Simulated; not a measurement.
**Localised basis functions on random alloy of the zinc-blende GaP-InP line, x = 0.75 (64 atoms)**

The cell holds 64 atoms: 8 Ga, 32 P and 24 In. Cell: a = 11.695 Å, b = 11.695 Å, c = 11.695 Å, α = 90.0°, β = 90.0°, γ = 90.0°. It derives from GaP (zinc-blende GaP-InP) and InP, repeated 2×2×2. zinc-blende GaP-InP: 64 atoms, 24 of 32 Ga sites given to In at random, cell and internal coordinates interpolated linearly between the end members (Vegard's rule); not relaxed, displaced by a Gaussian of 0.02 A. Lattice constants are starting values near those of PBE.

- method: Kohn-Sham DFT, PBE, PAW (set soft_2), plane waves (and 3 further levels or steps)
- program: unnamed code
- settings of one run: cutoff 420 eV, 1×1×1 k-mesh, fixed occupations, threads 4, repeats 1×1×1, PAW set soft 2
- cost: 11 runs, 27 min in all on 4 threads of Arm Neoverse V1, shared host (the runs of this entry)
- notes: One k-point samples the zone, so gaps and level spacings can miss the band edges. The geometry was built by rule, was displaced at random and isn’t relaxed at this level: its force components are 0.47 eV/Å r.m.s. The host structure and its lattice constant were typed by rule, without a check against the phase diagram.
- free energy per atom: -2950.0809 eV/atom
- density: 4.469 g/cm³
- pressure: 0.7926 GPa
- r.m.s. force component: 0.4704 eV/Å
- spacing of highest filled and lowest empty level: 0.5643 eV
- wall time of the 11 DFT runs: 27 min

Against plane waves at 750 eV, the forces differ by 0.18 meV/Å (0.038 %) with support functions medium, and by 0.027 meV/Å in the closest run (support functions high). At 64 atoms the fastest of the runs at a preset level, support functions low, takes 5.8 times the time of plane waves, in 27 SCF cycles against 8.

[Hosts, paths, dates, database ids (printed as entryN), source tags and the programs' standing remarks are cut or masked in the printed files.]
